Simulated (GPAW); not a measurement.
**Work function of 1T-SnS2 monolayer at several levels**

Aim: the work function of both faces of 1T-SnS2 monolayer, and its spread over functionals and bases. Where a layer proves gapped, the work function hangs on where the smearing puts the Fermi level, and the band edges take its place.

Main program and level: GPAW 26.7.0; GPAW, PAW setups; layer in a repeated cell with vacuum, relaxation of atoms and in-plane cell, in the first sound run; inputs show where later runs differ.

This is a report of a sequence of runs, with most program output left out.

## Step 1: Starting point

The cell holds 3 atoms: 2 S and 1 Sn. Cell: a = 3.700 Å, b = 3.700 Å, c = 17.815 Å, α = 90.0°, β = 90.0°, γ = 120.0°. Vacuum lies along c.

## Step 2: Relaxing the atoms

The atoms are relaxed first, since the surface dipole, and with it the work function, follows the positions of the outer layers.

The input, run.py:

```python
import json
import numpy as np
from ase import Atoms
from ase.filters import FrechetCellFilter
from ase.optimize import BFGS
from gpaw import GPAW, PW

slab = Atoms(
    ['S', 'Sn', 'S'],
    positions=[
        [1.85000, 1.06810, 8.00000],
        [0.00000, 0.00000, 8.90758],
        [-0.00000, 2.13620, 9.81517]],
    cell=[[3.7, 0.0, 0.0], [-1.85, 3.20429, 0.0], [0.0, 0.0, 17.8152]],
    pbc=[True, True, True])

slab.calc = GPAW(mode=PW(600), xc='PBE', kpts={'size': (9, 9, 1), 'gamma': True},
                 occupations={'name': 'fermi-dirac', 'width': 0.05}, nbands='200%',
                 convergence={'density': 1e-05}, maxiter=200,
                 symmetry={'tolerance': 1e-3}, txt='slab.txt')
result = {}
# The in-plane cell is free; stress needs a cell that repeats along all three vectors
path = []
opt = BFGS(FrechetCellFilter(slab, mask=[1, 1, 0, 0, 0, 1]), maxstep=0.2)
opt.attach(lambda: path.append((slab.get_potential_energy(), slab.positions.tolist(), slab.get_forces().tolist())))
result['relaxed'] = bool(opt.run(fmax=0.02, steps=45))
result['path'] = path
result['cell'] = slab.cell.tolist()
print('in-plane lattice', slab.cell.cellpar().round(4)[[0, 1, 5]])
energy = slab.get_potential_energy()
fermi = slab.calc.get_fermi_level()
v = slab.calc.get_electrostatic_potential().mean((0, 1)) - fermi
n = slab.calc.get_pseudo_density().mean((0, 1))
L = slab.cell[2, 2]
z = np.arange(len(v)) * L / len(v)
low, high = slab.positions[:, 2].min(), slab.positions[:, 2].max()
below, above = np.interp([low - 5.8, high + 5.8], z, v)
slopes = [np.interp(x, z, np.gradient(v, z)) for x in (low - 5.8, high + 5.8)]
eps = np.array([[slab.calc.get_eigenvalues(k, s) for k in range(len(slab.calc.get_ibz_k_points()))]
                for s in range(slab.calc.get_number_of_spins())]) - fermi
top, bottom = eps[eps < 0].max(), eps[eps > 0].min()
dipole = slab.get_dipole_moment()[2]
print(f'energy {energy:.4f} eV, Fermi level {fermi:.4f} eV, dipole {dipole:.5f} e A')
print(f'potential 5.8 A off the faces, from the Fermi level: lower {below:.4f} eV, upper {above:.4f} eV')
print(f'slope of the potential there: lower {slopes[0]:.5f}, upper {slopes[1]:.5f} eV/A')
print(f'nearest levels on the mesh: {top:.4f} and {bottom:.4f} eV')
print('magnetic moment', round(slab.get_magnetic_moment(), 3))
result.update(energy=energy, fermi=fermi, dipole=dipole, below=below, above=above, slopes=slopes, edges=[top, bottom],
              z=z.tolist(), v=v.tolist(), n=n.tolist(), positions=slab.positions.tolist(),
              forces=slab.get_forces(apply_constraint=False).tolist(), moments=slab.get_magnetic_moments().tolist())
json.dump(result, open('result.json', 'w'))
```

Launch:

```console
$ OMP_NUM_THREADS=1 OPENBLAS_NUM_THREADS=1 python run.py
```

Elapsed: 6.6 min, on 1 thread of Arm Neoverse V2, shared host; peak memory 0.36 GiB.

This step gave:

```
dipole along the normal                    : -2.78e-4 e·Å
levels nearest the Fermi level on the mesh : -0.8409, 0.8118 eV from the Fermi level
```

Electrostatic potential energy of an electron (without an applied field's), less the Fermi level, planar mean against z:

```tsv
z (Å)	electrostatic potential energy of an electron (without an applied field's), less the Fermi level, planar mean (eV)
0	5.99
1	5.99
2	5.99
3	5.99
4	5.99
5	5.97
6	5.54
7	-3.31
8	-5.09
9	-15.6
10	-7.16
11	0.423
12	5.74
13	5.98
14	5.99
15	5.99
16	5.99
17	5.99
```

Table of pseudo valence density, planar mean by z:

z (Å), pseudo valence density, planar mean (e/Å³) and a bar:
```
      4.0       0.00 
      4.5       0.00 
      5.0       0.00 
      5.5       0.01 
      6.0       0.03 #
      6.5       0.11 ###
      7.0       0.29 #######
      7.5       0.32 ########
      8.0       0.39 ##########
      8.5       0.63 ################
      9.0       1.18 ##############################
      9.5       0.44 ###########
     10.0       0.39 ##########
     10.5       0.30 ########
     11.0       0.23 ######
     11.5       0.07 ##
     12.0       0.01 
     12.5       0.00 
     13.0       0.00 
     13.5       0.00 
     14.0       0.00
```

The relaxation lowered the energy of the cell by 3.59 eV (energies extrapolated to zero smearing; the optimiser's log prints free energies). The largest force left on a free atom is 0.0015 eV/Å.

## Step 3: The slab's potential

The work function is the vacuum plateau of the electrostatic potential less the Fermi level; a dipole layer lets the two faces have plateaus of their own.

This step: GPAW, PAW setups; slab in vacuum (GPAW 26.7.0).

The cell differs from the one that the last finished run ended in (c 17.815 → 18.955 Å).

Changes to run.py since step 2:

```diff
@@ -3,4 +3,2 @@
 from ase import Atoms
-from ase.filters import FrechetCellFilter
-from ase.optimize import BFGS
 from gpaw import GPAW, PW
@@ -10,21 +8,14 @@
     positions=[
-        [1.85000, 1.06810, 8.00000],
-        [0.00000, 0.00000, 8.90758],
-        [-0.00000, 2.13620, 9.81517]],
-    cell=[[3.7, 0.0, 0.0], [-1.85, 3.20429, 0.0], [0.0, 0.0, 17.8152]],
-    pbc=[True, True, True])
+        [1.84803, 1.06696, 8.00000],
+        [0.00000, 0.00000, 9.47746],
+        [0.00000, 2.13393, 10.95492]],
+    cell=[[3.69607, 0.0, 0.0], [-1.84803, 3.20088, 0.0], [0.0, 0.0, 18.9549]],
+    pbc=[True, True, False])
 
-slab.calc = GPAW(mode=PW(600), xc='PBE', kpts={'size': (9, 9, 1), 'gamma': True},
+slab.calc = GPAW(mode=PW(400), xc='PBE', kpts={'size': (9, 9, 1), 'gamma': True},
                  occupations={'name': 'fermi-dirac', 'width': 0.05}, nbands='200%',
                  convergence={'density': 1e-05}, maxiter=200,
+                 poissonsolver={'dipolelayer': 'xy'},
                  symmetry={'tolerance': 1e-3}, txt='slab.txt')
 result = {}
-# The in-plane cell is free; stress needs a cell that repeats along all three vectors
-path = []
-opt = BFGS(FrechetCellFilter(slab, mask=[1, 1, 0, 0, 0, 1]), maxstep=0.2)
-opt.attach(lambda: path.append((slab.get_potential_energy(), slab.positions.tolist(), slab.get_forces().tolist())))
-result['relaxed'] = bool(opt.run(fmax=0.02, steps=45))
-result['path'] = path
-result['cell'] = slab.cell.tolist()
-print('in-plane lattice', slab.cell.cellpar().round(4)[[0, 1, 5]])
 energy = slab.get_potential_energy()
```

The job ended after 20 s (1 thread; peak memory 0.19 GiB).

This step gave:

```yaml
dipole_along_the_normal: 3.54e-4 e·Å
levels_nearest_the_fermi_level_on_the_mesh: -0.8391, 0.8101 eV from the Fermi level
upper_work_function: 5.991 eV
lower_work_function: 5.994 eV
upper_ionisation_energy: 6.831 eV
```

Electrostatic potential energy of an electron (without an applied field's), less the Fermi level, planar mean against z:

```tsv
z (Å)	electrostatic potential energy of an electron (without an applied field's), less the Fermi level, planar mean (eV)
0.0	5.99
0.5	5.99
1.0	5.99
1.5	5.99
2.0	5.99
2.5	5.99
3.0	5.99
3.5	5.99
4.0	5.99
4.5	5.99
5.0	5.99
5.5	5.98
6.0	5.92
6.5	5.63
7.0	4.25
7.5	-1.72
8.0	-13.0
8.5	-5.64
9.0	-8.68
9.5	-15.9
10.0	-7.80
10.5	-6.16
11.0	-12.5
11.5	-0.809
12.0	4.49
12.5	5.67
13.0	5.92
13.5	5.98
14.0	5.99
14.5	5.99
15.0	5.99
15.5	5.99
16.0	5.99
16.5	5.99
17.0	5.99
17.5	5.99
18.0	5.99
18.5	5.99
```

Table of pseudo valence density, planar mean by z:

z (Å), pseudo valence density, planar mean (e/Å³) and a bar from the least value:
```
     0.00       0.00 
     0.63       0.00 
     1.26       0.00 
     1.90       0.00 
     2.53       0.00 
     3.16       0.00 
     3.79       0.00 
     4.42       0.00 
     5.27       0.00 
     5.90       0.00 
     6.53       0.02 #
     7.16       0.14 ####
     7.79       0.31 #########
     8.42       0.39 ############
     9.06       0.60 ##################
     9.69       0.99 ##############################
    10.32       0.39 ############
    10.95       0.30 #########
    11.58       0.22 #######
    12.22       0.04 #
    12.85       0.01 
    13.48       0.00 
    14.32       0.00 
    14.95       0.00 
    15.59       0.00 
    16.22       0.00 
    16.85       0.00 
    17.48       0.00 
    18.11       0.00 
    18.74       0.00
```

The layer is gapped, so the Fermi level lies somewhere inside the gap, set by smearing and numerics, and these work functions are no property of the material; the band edges below the vacuum level are. The potential is flat to 9.0e-5 eV/Å where it is read, so the vacuum is wide enough.

## Step 4: Self-consistent run: xc = "vdW-DF2"

The same geometry under vdW-DF2, to see how far the functional moves the levels against the vacuum (the van der Waals functionals take revPBE setups).

Changes to run.py since step 3:

```diff
@@ -14,3 +14,3 @@
 
-slab.calc = GPAW(mode=PW(400), xc='PBE', kpts={'size': (9, 9, 1), 'gamma': True},
+slab.calc = GPAW(mode=PW(400), xc='vdW-DF2', kpts={'size': (9, 9, 1), 'gamma': True},
                  occupations={'name': 'fermi-dirac', 'width': 0.05}, nbands='200%',
```

Wall time 26 s (1 thread); peak memory 0.34 GiB.

This step gave:

| Quantity | Value |
| --- | --- |
| levels nearest the Fermi level on the mesh | -0.8118, 0.7835 eV from the Fermi level |
| upper work function | 6.389 eV |
| lower work function | 6.392 eV |
| upper ionisation energy | 7.201 eV |

The electrostatic potential energy of an electron (without an applied field's), less the Fermi level, planar mean by z:

z (Å), electrostatic potential energy of an electron (without an applied field's), less the Fermi level, planar mean (eV) and a bar from the least value:
```
      0.0        6.4 ##############################
      0.5        6.4 ##############################
      1.0        6.4 ##############################
      1.5        6.4 ##############################
      2.0        6.4 ##############################
      2.5        6.4 ##############################
      3.0        6.4 ##############################
      3.5        6.4 ##############################
      4.0        6.4 ##############################
      4.5        6.4 ##############################
      5.0        6.4 ##############################
      5.5        6.4 ##############################
      6.0        6.3 ##############################
      6.5        6.0 #############################
      7.0        4.5 ############################
      7.5       -1.5 ###################
      8.0      -12.9 ####
      8.5       -5.6 ##############
      9.0       -8.8 ##########
      9.5      -16.1 
     10.0       -7.9 ###########
     10.5       -6.1 #############
     11.0      -12.4 #####
     11.5       -0.6 #####################
     12.0        4.8 ############################
     12.5        6.0 ##############################
     13.0        6.3 ##############################
     13.5        6.4 ##############################
     14.0        6.4 ##############################
     14.5        6.4 ##############################
     15.0        6.4 ##############################
     15.5        6.4 ##############################
     16.0        6.4 ##############################
     16.5        6.4 ##############################
     17.0        6.4 ##############################
     17.5        6.4 ##############################
     18.0        6.4 ##############################
     18.5        6.4 ##############################
```

The pseudo valence density, planar mean by z:

```tsv
z (Å)	pseudo valence density, planar mean (e/Å³)
4	1.1e-5
5	2.3e-4
6	0.00482
7	0.0925
8	0.303
9	0.553
10	0.513
11	0.305
12	0.0796
13	0.00418
14	2.1e-4
15	1.0e-5
```

Force by atom:

```tsv
atom	x (eV/Å)	y (eV/Å)	z (eV/Å)	size
S1	0.000	0.000	-0.635	0.635
Sn2	0.000	0.000	0.000	0.000
S3	0.000	0.000	0.635	0.635
```

The highest filled level lies 0.812 eV under the Fermi level, so the ionisation energy from the upper face is 6.389 + 0.812 = 7.201 eV, against 6.831 eV in the base run.

## Step 5: Self-consistent run: xc = "revPBE"

The same geometry under revPBE, to see how far the functional moves the levels against the vacuum.

Changes to run.py since step 4:

```diff
@@ -14,3 +14,3 @@
 
-slab.calc = GPAW(mode=PW(400), xc='vdW-DF2', kpts={'size': (9, 9, 1), 'gamma': True},
+slab.calc = GPAW(mode=PW(400), xc='revPBE', kpts={'size': (9, 9, 1), 'gamma': True},
                  occupations={'name': 'fermi-dirac', 'width': 0.05}, nbands='200%',
```

Wall time 21 s (1 thread); peak memory 0.19 GiB.

This step gave:

* levels nearest the Fermi level on the mesh: -0.8715, 0.8425 eV from the Fermi level
* upper work function: 5.889 eV
* lower work function: 5.892 eV
* upper ionisation energy: 6.760 eV

The highest filled level lies 0.872 eV under the Fermi level, so the ionisation energy from the upper face is 5.889 + 0.872 = 6.760 eV, against 6.831 eV in the base run.

## Step 6: Self-consistent run: xc = "RPBE"

The same geometry under RPBE, to see how far the functional moves the levels against the vacuum.

Changes to run.py since step 5:

```diff
@@ -14,3 +14,3 @@
 
-slab.calc = GPAW(mode=PW(400), xc='revPBE', kpts={'size': (9, 9, 1), 'gamma': True},
+slab.calc = GPAW(mode=PW(400), xc='RPBE', kpts={'size': (9, 9, 1), 'gamma': True},
                  occupations={'name': 'fermi-dirac', 'width': 0.05}, nbands='200%',
```

It took 20 s on 1 thread; peak memory 0.19 GiB.

Numbers from this step:

- levels nearest the Fermi level on the mesh: -0.8819, 0.8516 eV from the Fermi level
- upper ionisation energy: 6.771 eV

Table of electrostatic potential energy of an electron (without an applied field's), less the Fermi level, planar mean by z:

```tsv
z (Å)	electrostatic potential energy of an electron (without an applied field's), less the Fermi level, planar mean (eV)
0.0	5.89
0.5	5.89
1.0	5.89
1.5	5.89
2.0	5.89
2.5	5.89
3.0	5.89
3.5	5.89
4.0	5.89
4.5	5.89
5.0	5.89
5.5	5.87
6.0	5.81
6.5	5.52
7.0	4.15
7.5	-1.82
8.0	-13.1
8.5	-5.76
9.0	-8.81
9.5	-16.0
10.0	-7.93
10.5	-6.28
11.0	-12.6
11.5	-0.908
12.0	4.39
12.5	5.57
13.0	5.82
13.5	5.87
14.0	5.89
14.5	5.89
15.0	5.89
15.5	5.89
16.0	5.89
16.5	5.89
17.0	5.89
17.5	5.89
18.0	5.89
18.5	5.89
```

The highest filled level lies 0.882 eV under the Fermi level, so the ionisation energy from the upper face is 5.889 + 0.882 = 6.771 eV, against 6.831 eV in the base run.

## Step 7: OptPBE vdW: xc = "optPBE-vdW"

The same geometry under optPBE-vdW, to see how far the functional moves the levels against the vacuum (the van der Waals functionals take revPBE setups).

Changes to run.py since step 6:

```diff
@@ -14,3 +14,3 @@
 
-slab.calc = GPAW(mode=PW(400), xc='RPBE', kpts={'size': (9, 9, 1), 'gamma': True},
+slab.calc = GPAW(mode=PW(400), xc='optPBE-vdW', kpts={'size': (9, 9, 1), 'gamma': True},
                  occupations={'name': 'fermi-dirac', 'width': 0.05}, nbands='200%',
```

Run time: 26 s. Hardware: 1 thread; peak memory 0.35 GiB.

Numbers from this step:

```
levels nearest the Fermi level on the mesh : -0.8435, 0.8143 eV from the Fermi level
upper work function                        : 6.210 eV
lower work function                        : 6.213 eV
upper ionisation energy                    : 7.054 eV
```

Table of electrostatic potential energy of an electron (without an applied field's), less the Fermi level, planar mean by z:

z (Å), electrostatic potential energy of an electron (without an applied field's), less the Fermi level, planar mean (eV) and a bar from the least value:
```
      0.0        6.2 ##############################
      0.5        6.2 ##############################
      1.0        6.2 ##############################
      1.5        6.2 ##############################
      2.0        6.2 ##############################
      2.5        6.2 ##############################
      3.0        6.2 ##############################
      3.5        6.2 ##############################
      4.0        6.2 ##############################
      4.5        6.2 ##############################
      5.0        6.2 ##############################
      5.5        6.2 ##############################
      6.0        6.1 ##############################
      6.5        5.8 #############################
      7.0        4.4 ############################
      7.5       -1.6 ###################
      8.0      -12.9 ####
      8.5       -5.6 ##############
      9.0       -8.7 ##########
      9.5      -16.0 
     10.0       -7.8 ###########
     10.5       -6.1 #############
     11.0      -12.4 #####
     11.5       -0.7 #####################
     12.0        4.6 ############################
     12.5        5.9 ##############################
     13.0        6.1 ##############################
     13.5        6.2 ##############################
     14.0        6.2 ##############################
     14.5        6.2 ##############################
     15.0        6.2 ##############################
     15.5        6.2 ##############################
     16.0        6.2 ##############################
     16.5        6.2 ##############################
     17.0        6.2 ##############################
     17.5        6.2 ##############################
     18.0        6.2 ##############################
     18.5        6.2 ##############################
```

The highest filled level lies 0.843 eV under the Fermi level, so the ionisation energy from the upper face is 6.210 + 0.843 = 7.054 eV, against 6.831 eV in the base run.

## Step 8: Self-consistent run: xc = "LDA"

The same geometry under LDA, to see how far the functional moves the levels against the vacuum.

Changes to run.py since step 7:

```diff
@@ -14,3 +14,3 @@
 
-slab.calc = GPAW(mode=PW(400), xc='optPBE-vdW', kpts={'size': (9, 9, 1), 'gamma': True},
+slab.calc = GPAW(mode=PW(400), xc='LDA', kpts={'size': (9, 9, 1), 'gamma': True},
                  occupations={'name': 'fermi-dirac', 'width': 0.05}, nbands='200%',
```

Run time: 19 s. Hardware: 1 thread; peak memory 0.19 GiB.

This step gave:

| Item | Value |
| --- | --- |
| levels nearest the Fermi level on the mesh | -0.7483, 0.7211 eV from the Fermi level |
| upper work function | 6.243 eV |
| lower work function | 6.246 eV |
| upper ionisation energy | 6.992 eV |

The highest filled level lies 0.748 eV under the Fermi level, so the ionisation energy from the upper face is 6.243 + 0.748 = 6.992 eV, against 6.831 eV in the base run.

[end of part 1 of 2]

[Logs are printed without paths, hosts, clocks, repeated set-up lines and the standing remarks that a program may print on its own settings, such as how far it seeks lower states.]

[Hosts, paths, dates, database ids (printed as entryN), source tags and the programs' standing remarks are cut or masked in the printed files.]
